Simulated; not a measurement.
## Ti in Ag(111), 2x2: scattering by a point defect

The cell holds 44 atoms: 43 Ag and 1 Ti. Its edges and angles: a = 5.779 Å, b = 5.779 Å, c = 26.004 Å, α = 86.8°, β = 93.2°, γ = 120.0°. It derives from Ag. Regions: lead, 24 atoms (24 Ag); scattering region, 20 atoms (19 Ag and 1 Ti). The structure is stacked along c, and the current runs across the ab planes.

* method: plane-wave DFT, PBE, PAW files; ballistic transport by layer matching (Landauer), zero bias; PAW set soft_1 (and 2 further levels or steps)
* program: unnamed code
* settings of one run: cutoff 420 eV, 4×4×1 k-mesh, Fermi-Dirac occupations, smearing width 0.1 eV, face Ag(111), defect Ti, site substitutional, lateral cell 2x2, PAW set soft 1
* cost: 2 runs, 21 min in all on 4 threads of Arm Neoverse V1, shared host (the runs of this entry)
* notes: This run has no spin polarisation although its electron count is odd.
* share of channels that pass, rigid: 0.454
* area resistance, rigid: 1.40 fΩ m²
* resistivity per at.% from the area resistance, times 3/4, rigid: 17.8 µΩ cm

The plane of defects adds 1.4 fΩ m². Scaled to one atomic per cent that is 24 µΩ cm as it stands and 18 with the factor 3/4 for isotropic scattering on a spherical Fermi surface; with the reflection in place of the resistance taken as linear in the density it would be 8.1. These are rough estimates of the dilute value, not bounds. One Ti in each 2x2 cell reflects 55 % of the lead's channels.

[Hosts, paths, dates, database ids (printed as entryN), source tags and the programs' standing remarks are cut or masked in the printed files.]
